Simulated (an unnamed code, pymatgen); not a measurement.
# An unknown phase: cell and symmetry from its lines

A single-phase powder gives the lines below with neutrons of λ = 1 Å. It contains Pt, Ba, Sn and Mo. Its calculated density is 8.72 g/cm³.

The pattern is calculated, not measured: kinematic powder neutron diffraction, constant wavelength, bound coherent scattering lengths of natural elements, Lorentz factor 1/(sin² θ cos θ), nuclear scattering alone (pymatgen; no thermal factor). Listed are all lines between 2° and 40°, the first 20.

2θ in degrees (relative intensity): 10.532 (6.9), 13.015 (31), 16.855 (14), 19.845 (50), 19.915 (100), 21.154 (1.7), 23.924 (99), 26.202 (4.6), 27.170 (72), 27.328 (14), 29.164 (45), 31.273 (42), 31.964 (4.9), 32.145 (3.0), 34.088 (51), 35.774 (2.6), 36.349 (10), 36.632 (4.2), 38.065 (55), 38.259 (5.7)

**Task.** Index the lines, give the cell and say what the absences tell of the space group.

A cell with tetragonal axes accounts for every line: 1/d² = (h² + k²)/a² + l²/c². Least squares over the listed lines gives 1/a² = 0.042956 and 1/c² = 0.008423 Å⁻².

```
2θ (°)  1/d² obs  hkl  1/d² calc
10.532   0.03369  002    0.03369
13.015   0.05138  101    0.05138
16.855   0.08592  110    0.08591
19.845   0.11877  103    0.11877
19.915   0.11960  112    0.11961
21.154   0.13477  004    0.13477
23.924   0.17183  200    0.17183
26.202   0.20551  202    0.20552
27.170   0.22069  114    0.22069
27.328   0.22321  211    0.22321
29.164   0.25354  105    0.25354
31.273   0.29059  213    0.29059
31.964   0.30324  006    0.30324
32.145   0.30659  204    0.30660
34.088   0.34364  220    0.34365
35.774   0.37734  222    0.37734
36.349   0.38916  116    0.38915
36.632   0.39503  301    0.39503
38.065   0.42538  215    0.42537
38.259   0.42956  310    0.42956
```

Cell: a = 4.8249 Å, c = 10.8957 Å; volume 253.6 Å³.

All indices obey h+k+l=2n, so the lattice is body-centred (I). The space group sets no further condition on zones or rows. Absences alone leave I4, I-4, I4/m, I422, I4mm, I-4m2, I-42m and I4/mmm; intensities must choose among them.

The cell's mass is ρV/1.6605 = 1332 u, which 2 × BaSn2MoPt (665.77 u each) matches.

Structure used (BaSn2MoPt, I4mm (no. 107)):

```csv
site,atom,x,y,z
2a,Pt,0,0,0.3764
2a,Ba,1/2,1/2,0.4798
4b,Sn,1/2,0,0.2309
2a,Mo,1/2,1/2,0.1065
```

A made-up structure: cell and coordinates come from a PBE relaxation of a made-up starting structure.

Wall times of the underlying runs (BaSn2MoPt), all on 4 threads of Arm Neoverse V1, shared host:

| program | run | level | atoms | k-mesh | cutoff | wall time |
| --- | --- | --- | --- | --- | --- | --- |
| pymatgen | neutron powder pattern | – | – | – | – | 1.7 s |
| unnamed code | cell relaxation | PBE | 5 | 8×8×8 | 420 eV | 46 s |

[Logs are printed without paths, hosts, clocks, repeated set-up lines and the standing remarks that a program may print on its own settings, such as how far it seeks lower states.]

[A formula made up here can match a known compound.]
